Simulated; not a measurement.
# Relaxing random alloy of the zinc-blende GaAs-InAs line, x = 0.375 (64 atoms)

Wanted: the relaxed structure of random alloy of the zinc-blende GaAs-InAs line, x = 0.375 (64 atoms) and its electronic structure.

Program: an electronic-structure code. Level of theory: Kohn-Sham DFT, PBE, PAW (set soft_2), plane waves. Results are calculated unless marked as measured.

### Step 1. The starting structure

The cell holds 64 atoms: 20 Ga, 32 As and 12 In. Cell: a = 11.830 Å, b = 11.830 Å, c = 11.830 Å, α = 90.0°, β = 90.0°, γ = 90.0°. It derives from GaAs (zinc-blende GaAs-InAs) and InAs, repeated 2×2×2. Zinc-blende GaAs-InAs: 64 atoms, 12 of 32 Ga sites given to In at random, cell and internal coordinates interpolated linearly between the end members (Vegard's rule); not relaxed, displaced by a Gaussian of 0.02 Å. Lattice constants are starting values near those of PBE.

Limits known from the start: The host structure and its lattice constant were typed by rule, without a check against the phase diagram. Only the Γ point is sampled in the main run, in a cell whose shortest periodic width is 12 Å.

### Step 2. Single point at the start

A single point comes first, to see the forces before anything moves.

File input.yaml:

```yaml
crystal:
  lattice:
    - [11.83, 0.0, 0.0]
    - [0.0, 11.83, 0.0]
    - [0.0, 0.0, 11.83]
  atoms:
    - { symbol: Ga, position: [0.00275, 0.99897, 0.99911] }
    - { symbol: As, position: [0.12319, 0.12646, 0.12111] }
    - { symbol: In, position: [0.00295, 0.24871, 0.25054] }
    - { symbol: As, position: [0.12458, 0.37747, 0.37152] }
    - { symbol: In, position: [0.24945, 0.99935, 0.25192] }
    - { symbol: As, position: [0.37314, 0.12471, 0.37352] }
    - { symbol: Ga, position: [0.25007, 0.25099, 0.99814] }
    - { symbol: As, position: [0.37694, 0.37652, 0.12585] }
    - { symbol: Ga, position: [0.00152, 0.99884, 0.49979] }
    - { symbol: As, position: [0.12342, 0.12455, 0.6259] }
    - { symbol: Ga, position: [0.99883, 0.24933, 0.74884] }
    - { symbol: As, position: [0.12357, 0.37387, 0.87498] }
    - { symbol: In, position: [0.24811, 0.0004, 0.75281] }
    - { symbol: As, position: [0.37625, 0.12468, 0.8735] }
    - { symbol: Ga, position: [0.24874, 0.25286, 0.50009] }
    - { symbol: As, position: [0.37392, 0.37532, 0.62855] }
    - { symbol: In, position: [0.0002, 0.50104, 0.00051] }
    - { symbol: As, position: [0.1244, 0.62307, 0.12441] }
    - { symbol: Ga, position: [0.99965, 0.75099, 0.25142] }
    - { symbol: As, position: [0.12657, 0.87548, 0.3765] }
    - { symbol: In, position: [0.24872, 0.50212, 0.25087] }
    - { symbol: As, position: [0.3745, 0.62583, 0.37487] }
    - { symbol: In, position: [0.25191, 0.75257, 0.00369] }
    - { symbol: As, position: [0.37264, 0.87256, 0.12415] }
    - { symbol: Ga, position: [0.00027, 0.50148, 0.50053] }
    - { symbol: As, position: [0.12158, 0.62448, 0.6264] }
    - { symbol: Ga, position: [0.00039, 0.75129, 0.74962] }
    - { symbol: As, position: [0.12466, 0.87532, 0.87569] }
    - { symbol: In, position: [0.25034, 0.5002, 0.74887] }
    - { symbol: As, position: [0.37564, 0.62521, 0.87691] }
    - { symbol: Ga, position: [0.25203, 0.75031, 0.49937] }
    - { symbol: As, position: [0.37392, 0.87572, 0.62513] }
    - { symbol: Ga, position: [0.49942, 7.0e-05, 0.99895] }
    - { symbol: As, position: [0.62618, 0.12424, 0.12707] }
    - { symbol: Ga, position: [0.50068, 0.251, 0.24815] }
    - { symbol: As, position: [0.62529, 0.37625, 0.37339] }
    - { symbol: In, position: [0.74955, 6.0e-05, 0.24768] }
    - { symbol: As, position: [0.87553, 0.12643, 0.37355] }
    - { symbol: Ga, position: [0.75059, 0.24778, 0.99993] }
    - { symbol: As, position: [0.87227, 0.3769, 0.12569] }
    - { symbol: In, position: [0.49996, 0.99869, 0.50215] }
    - { symbol: As, position: [0.62833, 0.12186, 0.62709] }
    - { symbol: Ga, position: [0.50275, 0.25057, 0.74797] }
    - { symbol: As, position: [0.62646, 0.37469, 0.87398] }
    - { symbol: In, position: [0.74792, 0.00093, 0.75134] }
    - { symbol: As, position: [0.87395, 0.12588, 0.87307] }
    - { symbol: In, position: [0.75136, 0.25008, 0.49968] }
    - { symbol: As, position: [0.87483, 0.37647, 0.62627] }
    - { symbol: Ga, position: [0.5009, 0.50023, 0.00013] }
    - { symbol: As, position: [0.62605, 0.62539, 0.12615] }
    - { symbol: Ga, position: [0.49948, 0.74588, 0.25176] }
    - { symbol: As, position: [0.6287, 0.87575, 0.37483] }
    - { symbol: Ga, position: [0.74977, 0.4998, 0.25003] }
    - { symbol: As, position: [0.8731, 0.62413, 0.37331] }
    - { symbol: Ga, position: [0.75042, 0.7495, 0.00084] }
    - { symbol: As, position: [0.8747, 0.87667, 0.12536] }
    - { symbol: Ga, position: [0.5037, 0.49679, 0.49891] }
    - { symbol: As, position: [0.62652, 0.62927, 0.62458] }
    - { symbol: In, position: [0.50007, 0.74962, 0.75225] }
    - { symbol: As, position: [0.62451, 0.87615, 0.87446] }
    - { symbol: Ga, position: [0.74785, 0.50053, 0.75085] }
    - { symbol: As, position: [0.87719, 0.62481, 0.87396] }
    - { symbol: Ga, position: [0.75095, 0.75041, 0.50047] }
    - { symbol: As, position: [0.87488, 0.87696, 0.62562] }
kpoints:
  mp_grid: { grid: [1, 1, 1] }
hamiltonian:
  xc: pbe
scf:
  occupations: { method: fermi_dirac, width: 0.025 }
output:
  forces: true
```

On the command line:

```
dft run input.yaml --threads 4 --pin off --max-ram 8192MiB --backend cpu --events-out ev --progress --plain --runs-dir out
```

Numbers of over 12 decimals in the logs are rounded to 6 here.

The log of the run:

```text
Engine: dft, aarch64-unknown-linux-gnu
Pseudopotentials: kind: paw
Pseudopotential: Ga, paw, valence charge 13, recommended cutoff 420 eV (normal), Ga.paw
Pseudopotential: As, paw, valence charge 15, recommended cutoff 420 eV (normal), As.paw
Pseudopotential: In, paw, valence charge 13, recommended cutoff 420 eV (normal), In.paw
[... 5 lines on functional and potentials left out ...]
Crystal: 64 atoms, lattice volume = 1655.595 Å³
Basis set: ecut = 420 eV, 32423 PW (Γ), exchange–correlation on 160×160×160 points (8 copies of the dense FFT grid, shifted against one another)
Bands: 512, of which v1, the nominal top of the filled ones, is band 448 counted from 1 (447 counted from 0)
Symmetry: 1 space group operations
Space group: P1 (ITA 1), of the structure as read, at distance tolerance 1.2e-4 Å
k-points: 1
[... 7 lines on functional and potentials left out ...]
Initial density: superposition of atomic densities (neutral atoms: chi_scale 0, normalization atom), corrected by the library's trained network
Initial wavefunctions: pseudopotential atomic-orbital guess
Functional: x = pbe(κ = 0.804, μ = 0.219515), c = pbe(β = 0.066725)
SCF iter   1: F=—  HF=-298241.610418 eV  |F-HF|=—  |Δ(HF+E_count)|=         —  Δρ=1.02e-3  dr2=2.78e-2  ethr=1.77e-3  ⟨swp⟩=6.0  Hψ=1870  notcnv=0
preconditioner: auto → LDOS  [metal: Δε(μ)=0.028 eV  Ē_g=13.460 eV  σ=0.025 eV  W_gap=0.26  n_scr=436 (ndim 8)  ℏωp=21.9 eV  f_vac=0.110  D(μ)=48.86/eV (n_scr^D=340)  β→1.0]
SCF iter   2: F=—  HF=-298241.586671 eV  |F-HF|=—  |Δ(HF+E_count)|=   2.37e-2  Δρ=7.46e-4  dr2=9.14e-3  ethr=3.10e-6  ⟨swp⟩=2.0  Hψ=1056  notcnv=0  defer=54
SCF iter   3: F=—  HF=-298241.582458 eV  |F-HF|=—  |Δ(HF+E_count)|=   4.21e-3  Δρ=2.47e-4  dr2=1.54e-3  ethr=1.02e-6  ⟨swp⟩=2.0  Hψ=907  notcnv=0  defer=54
SCF iter   4: F=—  HF=-298241.581949 eV  |F-HF|=—  |Δ(HF+E_count)|=   5.09e-4  Δρ=9.87e-5  dr2=5.70e-4  ethr=1.72e-7  ⟨swp⟩=2.0  Hψ=746  notcnv=0  defer=54
SCF iter   5: F=—  HF=-298241.581897 eV  |F-HF|=—  |Δ(HF+E_count)|=   5.25e-5  Δρ=5.97e-5  dr2=2.67e-4  ethr=6.36e-8  ⟨swp⟩=3.0  Hψ=907  notcnv=0  defer=54
SCF iter   6: F=—  HF=-298241.581837 eV  |F-HF|=—  |Δ(HF+E_count)|=   6.00e-5  Δρ=3.02e-5  dr2=7.04e-5  ethr=2.98e-8  ⟨swp⟩=2.0  Hψ=739  notcnv=0  defer=54
SCF iter   7: F=—  HF=-298241.581666 eV  |F-HF|=—  |Δ(HF+E_count)|=   1.71e-4  Δρ=1.63e-5  dr2=8.59e-6  ethr=7.86e-9  ⟨swp⟩=2.0  Hψ=643  notcnv=0  defer=54
SCF iter   8: F=—  HF=-298241.581664 eV  |F-HF|=—  |Δ(HF+E_count)|=   1.66e-6  Δρ=6.38e-6  dr2=1.17e-6  ethr=9.59e-10  ⟨swp⟩=2.0  Hψ=647  notcnv=0  defer=54
SCF iter   9: F=—  HF=-298241.581664 eV  |F-HF|=—  |Δ(HF+E_count)|=   9.17e-8  Δρ=2.08e-6  dr2=3.49e-7  ethr=1.30e-10  ⟨swp⟩=2.0  Hψ=782  notcnv=0  defer=54
SCF iter  10: F=—  HF=-298241.581664 eV  |F-HF|=—  |Δ(HF+E_count)|=   5.41e-8  Δρ=1.18e-6  dr2=1.47e-7  ethr=3.90e-11  ⟨swp⟩=2.0  Hψ=881  notcnv=0  defer=54
SCF iter  11: F=-298241.581664 eV  HF=-298241.581664 eV  |F-HF|=6.38e-8  |Δ(HF+E_count)|=   1.37e-8  Δρ=8.42e-7  dr2=6.42e-8  ethr=1.12e-11  ⟨swp⟩=3.0  Hψ=1410  notcnv=0
SCF 1 converged in 11 iterations: F = -298241.581664 eV  dr2 = 6.42e-8
  greatest PAW one-centre occupation: 0.999 electrons in one spin orbital (limit 2), on the As atom at site 23 (counted from 0), in its partial waves of l = 2
SCF converged after 11 iterations
Free energy (F): -298241.581664 eV
Harris-Foulkes:  -298241.581664 eV  (|F-HF|=6.38e-8)
Internal energy: -298241.489625 eV  (E = F + TS)
E sigma→0 (E₀):  -298241.535644 eV
Entropy (-TS):   -0.092039 eV (-1.438 meV/atom)
Fermi energy:    7.392294 eV
--- Per-component energies (eV) ---
  E_band       = -10507.848818
  E_kinetic    = 8530.374113
  E_local      = -120499.944840  (includes V_loc(G=0)·N_el)
  E_nonlocal   = -8556.046024
  E_hartree    = 59678.425034
  E_xc         = -6488.244733
  E_vxc        = -4871.318712  (∫ρ·V_xc dr)
  E_paw        = -148377.813358  (= ΣΔE_a)
  E_vpaw       = -4467.763577  (= ΣTr[D̂ρ^β])
  E_aug_tail   = -0.001510  (compensation charges beyond the density's cutoff)
  E_ewald      = -82528.238308
  E_smearing   = -0.092039  (= −TS)
  E_closure    = 0.000000  (closes the sum)
  Σ components = -298241.581664   (vs F -298241.581664, Δ=0.00e0)
--- Forces (eV/Å), atoms counted from 1 ---
  atom   1  Ga    -0.31775932     0.10254027    -0.03539339
  atom   2  As     0.41572429    -0.27472767    -1.07482757
  atom   3  In    -0.38234402     0.21522049    -0.27041577
  atom   4  As    -0.03482559    -0.08361662     1.78878976
  atom   5  In    -0.10233119     0.15041749    -0.55172914
  atom   6  As     0.33067082     1.50450885     0.31380574
  atom   7  Ga     0.15940244    -0.02949948     0.04730936
  atom   8  As     0.40208976    -0.63969666    -0.74001119
  atom   9  Ga    -0.14475325     0.10953346     0.02743893
  atom  10  As    -0.56058558     0.77020099    -0.79956699
  atom  11  Ga     0.02896196     0.06474383     0.06820089
  atom  12  As     0.08356094    -1.15998399    -0.12091195
  atom  13  In     0.11072032     0.00050729    -0.27434587
  atom  14  As     0.69115023     0.85448440     0.73616356
[...]
atom  63  Ga     0.15579657     0.03837675    -0.07961873
  atom  64  As     0.65214019    -0.71417300    -0.68357396
  max |Σ_I F_I| component: 2.00e-5 eV/Å
```

Wall time 27 s (4 threads of Arm Neoverse V1, shared host); peak memory 2.5 GiB.

In the SCF lines HF is the Harris–Foulkes energy and dr2 the Hartree energy of the density residual, in eV; the loop may stop once dr2 is under the threshold and the program's other checks hold. Hψ counts applications of the Hamiltonian.

Numbers from this run:

| Item | Value |
| --- | --- |
| free energy | -298241.5817 eV |
| free energy per atom | -4660.0247 eV/atom |
| SCF cycles | 11 |
| r.m.s. force component | 0.5536 eV/Å |
| longest force | 2.063 eV/Å |
| Fermi energy | 7.392 eV |

The r.m.s. force component of 0.55 eV/Å sets the starting point.

Length of the force by element:

```
element  coordination  atoms  mean length of the force (eV/Å)  spread   least   most
     As           all     32                             1.25   0.416   0.156   2.06
     Ga           all     20                            0.194  0.0886  0.0752  0.405
     In           all     12                            0.441   0.192   0.150  0.913
```

### Step 3. Cell and atoms relaxed

Cell and atoms are freed together, to release stress as well as forces.

Edit input.yaml of step 2 so:

```diff
@@ -15 +15,5 @@
   forces: true
+relax:
+  f_tol: 0.04
+  max_steps: 150
+  cell: {}
```

The log of the run:

```text
[...]
Crystal: 64 atoms, lattice volume = 1655.595 Å³
Basis set: ecut = 420 eV, 32423 PW (Γ), exchange–correlation on 160×160×160 points (8 copies of the dense FFT grid, shifted against one another)
Bands: 538, of which v1, the nominal top of the filled ones, is band 448 counted from 1 (447 counted from 0)
Symmetry: 1 space group operations
[...]
k-points: 1
[...]
SCF iter   1: F=—  HF=-298241.609486 eV  |F-HF|=—  |Δ(HF+E_count)|=         —  Δρ=1.02e-3  dr2=2.78e-2  ethr=1.77e-3  ⟨swp⟩=6.0  Hψ=1990  notcnv=0
[...]
SCF iter  11: F=-298241.581664 eV  HF=-298241.581664 eV  |F-HF|=6.37e-8  |Δ(HF+E_count)|=   1.39e-8  Δρ=8.40e-7  dr2=6.42e-8  ethr=1.12e-11  ⟨swp⟩=3.0  Hψ=1436  notcnv=0
SCF 1 converged in 11 iterations: F = -298241.581664 eV  dr2 = 6.42e-8
[...]
relax step   1: F+E_penalty+E_count = -298241.58166402 eV  Δ(F+E_penalty+E_count) = +0.000e0 eV  max|allowed force component| = 1.881e0 eV/Å  Δτ_max = 0.0000 Å  P = +1.879 GPa  Ω = 1655.595 Å³  (11 SCF iters, dr2 threshold 1.00e-7 eV, accepted)
[... from here on, the SCF cycles and remarks between the steps are left out ...]
relax step   2: F+E_penalty+E_count = -298244.56823813 eV  Δ(F+E_penalty+E_count) = -2.987e0 eV  max|allowed force component| = 1.970e-1 eV/Å  Δτ_max = 0.1948 Å  P = -0.702 GPa  Ω = 1708.175 Å³  energy of the carried Pulay correction = -1.053e-2 eV  (9 SCF iters, dr2 threshold 6.40e-6 eV, accepted)
relax step   3: F+E_penalty+E_count = -298244.68896791 eV  Δ(F+E_penalty+E_count) = -1.207e-1 eV  max|allowed force component| = 8.292e-2 eV/Å  Δτ_max = 0.0589 Å  P = +0.008 GPa  Ω = 1684.900 Å³  energy of the carried Pulay correction = -5.908e-3 eV  (8 SCF iters, dr2 threshold 2.43e-6 eV, accepted)
relax step   4: F+E_penalty+E_count = -298244.52048792 eV  Δ(F+E_penalty+E_count) = +1.685e-1 eV  max|allowed force component| = 2.801e-1 eV/Å  Δτ_max = 0.0776 Å  P = -0.017 GPa  Ω = 1682.539 Å³  energy of the carried Pulay correction = -5.435e-3 eV  (8 SCF iters, dr2 threshold 4.30e-7 eV, rejected (line search))
relax step   5: F+E_penalty+E_count = -298244.70389381 eV  Δ(F+E_penalty+E_count) = -1.493e-2 eV  max|allowed force component| = 2.957e-2 eV/Å  Δτ_max = 0.0161 Å  P = +0.004 GPa  Ω = 1684.914 Å³  energy of the carried Pulay correction = -5.910e-3 eV  (13 SCF iters, accepted)
relax step   6: F+E_penalty+E_count = -298244.71307350 eV  Δ(F+E_penalty+E_count) = -9.180e-3 eV  max|allowed force component| = 5.606e-2 eV/Å  Δτ_max = 0.0143 Å  P = +0.004 GPa  Ω = 1684.455 Å³  energy of the carried Pulay correction = -5.819e-3 eV  (9 SCF iters, accepted)
relax step   7: F+E_penalty+E_count = -298244.71591783 eV  Δ(F+E_penalty+E_count) = -2.844e-3 eV  max|allowed force component| = 4.156e-2 eV/Å  Δτ_max = 0.0100 Å  P = -0.003 GPa  Ω = 1684.253 Å³  energy of the carried Pulay correction = -5.778e-3 eV  (5 SCF iters, dr2 threshold 1.96e-7 eV, accepted)
relax step   8: F+E_penalty+E_count = -298244.71911566 eV  Δ(F+E_penalty+E_count) = -3.198e-3 eV  max|allowed force component| = 1.767e-2 eV/Å  Δτ_max = 0.0088 Å  P = -0.000 GPa  Ω = 1684.491 Å³  energy of the carried Pulay correction = -5.826e-3 eV  (6 SCF iters, dr2 threshold 1.08e-7 eV, accepted)
relax step   9: F+E_penalty+E_count = -298244.72458290 eV  Δ(F+E_penalty+E_count) = -5.467e-3 eV  max|allowed force component| = 1.768e-2 eV/Å  Δτ_max = 0.0000 Å  P = +0.000 GPa  Ω = 1684.491 Å³  stress off target by 2.71e-2 GPa  SCF on the basis re-selected at this cell (its energy is not comparable with the rows above)  (6 SCF iters)
basis re-selected at this cell: Δ(F+E_penalty+E_count) = -5.467e-3 eV, ΔP = +0.000 GPa vs the last step (what re-selecting the basis moved, of the pressure what is left beyond the Pulay correction that the steps carried, after the strain that the cell walked since its last selection, [...]
SCF converged after 6 iterations
Free energy (F): -298244.724583 eV
[...]
Internal energy: -298244.688332 eV  (E = F + TS)
E sigma→0 (E₀):  -298244.706457 eV
Entropy (-TS):   -0.036251 eV (-0.566 meV/atom)
Fermi energy:    7.173766 eV
[...]
--- Forces (eV/Å), atoms counted from 1 ---
  atom   1  Ga     0.00821437     0.00820831    -0.01072833
  atom   2  As     0.00036376    -0.01173946     0.01392155
  atom   3  In     0.00520148     0.00227833    -0.00697738
  atom   4  As    -0.00023931    -0.00388616     0.01051862
  atom   5  In    -0.00265696     0.00207822    -0.01538324
  atom   6  As    -0.00314969     0.00324576     0.00919652
  atom   7  Ga     0.00371117     0.00491635    -0.01184933
  atom   8  As    -0.00644535    -0.00120437     0.00879291
  atom   9  Ga     0.00050342     0.00930749    -0.00948654
  atom  10  As    -0.00145096    -0.00319365     0.01070980
  atom  11  Ga     0.00624800     0.00016068    -0.01121509
  atom  12  As    -0.00188974    -0.00565642     0.01083632
  atom  13  In     0.00539094    -0.00493702    -0.01768120
  atom  14  As     0.00132194     0.00276055     0.00622933
[...]
atom  63  Ga     0.00645861     0.00580957    -0.00560633
  atom  64  As    -0.00512561    -0.00741771     0.00907428
  max |Σ_I F_I| component: 4.81e-6 eV/Å
--- Stress (GPa, compression-positive) ---
       -0.021658      -0.010767       0.010148
       -0.010767       0.015109      -0.002122
        0.010148      -0.002122       0.007170
  P = ⅓ Tr σ = 0.0002 GPa (0.002 kbar)
--- Relaxed structure (8 steps of the walk, 7 accepted, 1 SCFs on fresh bases) ---
  F+E_penalty+E_count = -298244.72458290 eV   max|allowed force component| = 1.768e-2 eV/Å   (the final SCF, on the basis selected at the relaxed cell)
  cell:  # Å, volume = 1684.4907 Å³
    - [11.913320, -0.048713, 0.043223]
    - [-0.048713, 11.885863, 0.052205]
    - [0.043223, 0.052205, 11.896701]
  atoms:
    - { symbol: Ga, position: [-0.00159403, 1.001544, 0.996503] }
    - { symbol: As, position: [0.125529, 0.123468, 0.112231] }
    - { symbol: In, position: [0.0010267, 0.250457, 0.249276] }
    - { symbol: As, position: [0.122975, 0.376354, 0.389648] }
[...]
- { symbol: As, position: [0.876878, 0.869251, 0.618349] }
```

It took 4 min on 4 threads; peak memory 2.6 GiB.

The steps of the relaxation:

```
step  energy less that of the first step (eV)  largest force component (eV/Å)  pressure (GPa)  volume (Å³)
   1                                   0.0000                          1.8805            1.88      1655.60
   2                                  -2.9866                          0.1970           -0.70      1708.18
   3                                  -3.1073                          0.0829            0.01      1684.90
   4                                  -2.9388                          0.2801           -0.02      1682.54
   5                                  -3.1222                          0.0296            0.00      1684.91
   6                                  -3.1314                          0.0561            0.00      1684.46
   7                                  -3.1343                          0.0416            0.00      1684.25
   8                                  -3.1375                          0.0177            0.00      1684.49
  9*                                  -3.1429                          0.0177            0.00      1684.49
```

Relaxation steps marked * repeat the geometry before them on a plane-wave basis chosen anew for their cell, so energy and pressure can jump there. Relaxation step 4 was tried and not accepted.

```
     cell as run  before   after  change
           a (Å)  11.830  11.913  +0.7 %
           b (Å)  11.830  11.886  +0.5 %
           c (Å)  11.830  11.897  +0.6 %
           α (°)   90.00   89.50  -0.6 %
           β (°)   90.00   89.58  -0.5 %
           γ (°)   90.00   90.47  +0.5 %
volume (Å³/atom)   25.87   26.32  +1.7 %
```

The atoms that moved most (Å, as changes of fractional coordinates times the final cell):

```
atom      dx      dy      dz  length
 As4  -0.018  -0.012   0.216   0.217
As24   0.204   0.036   0.052   0.214
As58   0.075  -0.156  -0.073   0.187
As52  -0.031  -0.176   0.027   0.181
 As6   0.001   0.180  -0.003   0.180
As60   0.000  -0.011   0.178   0.178
As28  -0.173  -0.023  -0.022   0.176
As62  -0.134   0.082  -0.077   0.175
```

The relaxation changed the energy by -49.1 meV/atom, and atoms moved by 0.11 Å r.m.s., 0.22 Å at most.

(Continued in part 2 of 3.)

[Logs are printed without paths, hosts, clocks, repeated set-up lines and the standing remarks that a program may print on its own settings, such as how far it seeks lower states.]

[Hosts, paths, dates, database ids (printed as entryN), source tags and the programs' standing remarks are cut or masked in the printed files.]
